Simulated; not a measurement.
# Vacuum-level step and gap of an AA-stacked 1T-CaClBr bilayer from the dipole of one sheet

A 1T-CaClBr sheet has chlorine on one face and bromine on the other, so its two faces have different work functions. A designer who wants to shift the levels of one contact against another with a thin insulating spacer needs to know how large this difference is, whether a second sheet doubles it, and how much of the gap is lost. If the stack departs from a simple sum, one may also ask how much charge has moved from one layer to the other.

The free sheet is treated here as hypothetical: its cell was built from the 1T structure type and relaxed. The first attempt below contains an error, which is found and corrected further on.

| quantity | symbol | value | unit | origin |
| --- | --- | --- | --- | --- |
| dipole of a cell of the monolayer along the upward normal | $p$ | 0.02154 | e Å | computed [1] |
| area of its cell | $A$ | 14.85 | Å² | computed [1] |
| distance between its outer atomic planes | $t$ | 2.999 | Å | computed [1] |
| sheets in the stack | $n$ | 2 | – | from the cell |
| distance between the mid-planes of neighbouring sheets | $d$ | 5.826 | Å | computed [2] |
| dipole per unit field of the monolayer's cell, small fields | $\alpha$ | 0.3248 | e Å²/V | computed [3] |
| computed step of the stack | $\Delta_n^{ref}$ | −0.5489 | eV | computed [2] |
| gap of the monolayer | $E_{g,1}$ | 5.129 | eV | computed [1] |
| area of the stack's cell | $A_s$ | 14.20 | Å² | computed [2] |

[1] Computed: unnamed code, plane-wave DFT, PBE-D3(BJ), built-in PAW.

[2] Computed: unnamed code, plane-wave DFT, LDA, built-in PAW.

[3] Computed: unnamed code, plane-wave DFT, PBE-D3(BJ), built-in PAW; response to a field along the normal, atoms held.

Constants: $\varepsilon_0$ = 8.8542×10⁻¹² F/m; $e$ = 1.6022×10⁻¹⁹ C; $c$ = 2.9979×10⁸ m/s.

## First attempt at the step of one sheet

Let $\Delta_1$ be the vacuum level above the monolayer less that below it, for an electron. With lengths in Å and charges in $e$, the vacuum permittivity is

$$\tilde\varepsilon_0=\frac{8.8542\times10^{-12}}{1.6022\times10^{-19}}\times10^{-10}=0.005526\ \frac{e}{\mathrm{V\,Å}}$$

The step across a double layer is $4\pi$ times its dipole per area. With the permittivity included for SI units, and a minus sign for the electron's charge,

$$\Delta_1=-\frac{4\pi e\,p}{\varepsilon_0A}=-\frac{4\pi\times0.02154}{0.005526\times14.85}=-3.299\ \mathrm{eV}$$

This step is the difference between the work functions of the two faces. Such differences between faces of one material are usually tenths of an eV, and seldom much more than 1 eV. The dipole gives no reason for an exception. Since $1\ \mathrm{D}=(10^{-21}/c)$ C m, with $c$ in m/s,

$$p_D=0.02154\times1.6022\times10^{-19}\times10^{-10}\times2.9979\times10^{8}\times10^{21}=0.103\ \mathrm{D}$$

This is a small fraction of the dipole of one water molecule. The formula has to be derived afresh.

## The step from Poisson's equation

Average the charge density over the cell's area to get $\bar\rho(z)$. The averaged potential obeys

$$\frac{d^2\phi}{dz^2}=-\frac{\bar\rho(z)}{\varepsilon_0}$$

Take $z_1$ below the monolayer and $z_2$ above it, with no applied field. One integration gives

$$\frac{d\phi}{dz}=-\frac1{\varepsilon_0}\int_{z_1}^{z}\bar\rho(z')\,dz'$$

The monolayer is neutral, so the field vanishes again above it. Integrating once more and exchanging the order of the integrals,

$$\phi(z_2)-\phi(z_1)=-\frac1{\varepsilon_0}\int_{z_1}^{z_2}(z_2-z')\,\bar\rho(z')\,dz'=\frac1{\varepsilon_0}\int_{z_1}^{z_2}z'\bar\rho(z')\,dz'=\frac{p}{\varepsilon_0A}$$

The term in $z_2$ drops out by neutrality, and $p=A\int z\bar\rho\,dz$. No $4\pi$ appears. It belongs to Gaussian units, where Poisson's equation has $-4\pi\bar\rho$ on the right and the step is $4\pi p/A$. The first attempt combined that factor with the SI permittivity. The correct step for an electron is

$$\Delta_1=-\frac{e\,p}{\varepsilon_0A}=-\frac{0.02154}{0.005526\times14.85}=-0.2625\ \mathrm{eV}$$

The vacuum level is lower on the side to which the dipole points. Spread over the distance between the outer atomic planes, the step corresponds to a mean field of

$$F_{in}=\frac{0.2625}{2.999}\times10=0.875\ \mathrm{V/nm}$$

## Two sheets the same way up

Poisson's equation is linear. If each sheet keeps its own charge density, the dipoles add. The averaged field outside each sheet is zero, so neither polarises the other; the field's variation along the plane, which dies off quickly with distance, is neglected. Then

$$\Delta_n=n\Delta_1=2\times(-0.2625)=-0.5250\ \mathrm{eV}$$

Counting sheets from below, the bands of sheet $k$ are shifted by the steps beneath it, $(k-1)\Delta_1$. As $\Delta_1$ is negative, the highest valence edge lies in the bottom sheet and the lowest conduction edge in the top one. Without electronic coupling between layers,

$$E_{g,n}=E_{g,1}-(n-1)|\Delta_1|=5.129-0.2625=4.87\ \mathrm{eV}$$

## Charge inferred from the missing step

Suppose that electrons of total charge $q$ per cell, in units of $e$, move from the mid-plane of one sheet to that of its upper neighbour. The two charged planes produce a field of size $q/(\varepsilon_0A)$ between them and raise the upper vacuum level by $e\,q\,d/(\varepsilon_0A)$ before screening.

Each sheet also responds. The field of its own charged plane is opposite on its two halves and induces no net dipole if the response is taken as symmetric. The other plane supplies a uniform field $q/(2\varepsilon_0A)$, which induces a dipole $\alpha q/(2\varepsilon_0A)$. The two induced dipoles together reduce the spacing by

$$\ell=\frac{\alpha}{\varepsilon_0A}=\frac{0.3248}{0.005526\times14.85}=3.958\ \mathrm{Å}$$

$$d_{eff}=d-\ell=5.826-3.958=1.87\ \mathrm{Å}$$

The full calculation gives the stack a step of −0.5489 eV, which differs from the sum by −0.02390 eV. If transfer caused all of this,

$$q=\frac{(\Delta_n^{ref}-\Delta_n)\,\varepsilon_0A}{e\,(n-1)\,d_{eff}}=\frac{-0.02390\times0.005526\times14.85}{1.87}=-0.00105$$

$$n_s=\frac{0.00105}{14.85}\times10^{16}=7.07\times10^{11}\ \mathrm{cm^{-2}}$$

The minus sign means electrons moving down, towards the bottom sheet. Electrons spilling over the staircase would go up, and the remaining gap forbids even that.

The cell areas offer a simpler explanation. The monolayer was relaxed with PBE-D3(BJ) and the stack with LDA, which gives a smaller cell. At fixed dipole the step varies as $1/A$, and

$$\frac{A}{A_s}=\frac{14.85}{14.20}=1.046,\qquad \frac{\Delta_n^{ref}}{\Delta_n}=\frac{0.5489}{0.5250}=1.046$$

| quantity | estimate | reference | unit | estimate less reference |
| --- | --- | --- | --- | --- |
| vacuum step of the stack | −0.5250 | −0.5489 (a) | eV | +0.024 (+4.4 %) |
| gap of the stack (a negative value means overlapping bands) | 4.87 | 4.59 (a) | eV | +0.28 |

(a) Full calculation, as in [2].

## What the comparison shows

Both references are plane-wave LDA calculations, not measurements. The single-sheet step follows identically from the computed dipole; the test is whether two steps add.

They do. The sum is too small in magnitude by 4.4 %, and the difference in area alone accounts for that. In the full calculation the dipole of the stack's cell is indeed twice that of the monolayer's cell. Since functional and cell differ, small changes could still cancel in this match, but no transfer is needed to explain the result. The thousandth of an electron is the miss restated through a plate model, not evidence of moved charge.

The gap is overestimated by 0.28 eV. The missing step is less than a tenth of this, so the electrostatics is not the main cause. Nor is coupling at the valence edge: in the full calculation the highest valence levels of the two sheets lie apart by hardly more than the step, so coupling barely moves that edge. What remains is coupling between the conduction states and the change of functional and cell, which are not separated here.

The staircase must fail in thick stacks. After roughly twenty steps the gap would close and carriers would flow to limit the total step. Semilocal functionals make gaps too small, so a real stack should reach that point later. Calcium halides also take up water readily, and an adsorbed layer would add a dipole of its own.

## The limiting input

For the vacuum step the limiting input is $p$, a small remainder of larger, opposing ionic and electronic contributions. The step scales as $p/A$: a doubt of a tenth in $p$ is a tenth in the step, or about 0.05 eV for two sheets. That is twice the miss from which $q$ was drawn, so even the sign of $q$ is not secure.

The gap estimate depends mainly on $E_{g,1}$, whose error passes into it one for one. For a wide-gap halide a semilocal value may be low by an eV or more, an error that the comparison with LDA cannot reveal.

Wall times in the study that this comes from, which may hold more runs than are used here (CaBrCl, k-mesh 12×12×1, cutoff 420 eV):

| run | level | atoms | hardware | runs | wall time |
| --- | --- | --- | --- | --- | --- |
| SCF, bands and DOS | LDA | 6 | 4 threads of Intel Xeon 6975P-C (Granite Rapids), shared host | 1 | 12 s |
| SCF, bands and DOS | PBE-D3(BJ) | 3 | 2 threads of Arm Neoverse N1, overloaded host | 1 | 64 s |
| SCF, bands and DOS | PBE-D3(BJ) | 3 | 2 threads of Intel Xeon at 2.50GHz (Skylake/Cascade Lake), shared host | 1 | 23 s |
| SCF and bands | PBE-D3(BJ) | 3 | 2 threads of Intel Xeon at 2.50GHz (Skylake/Cascade Lake), shared host | 2 | 23 to 24 s each |
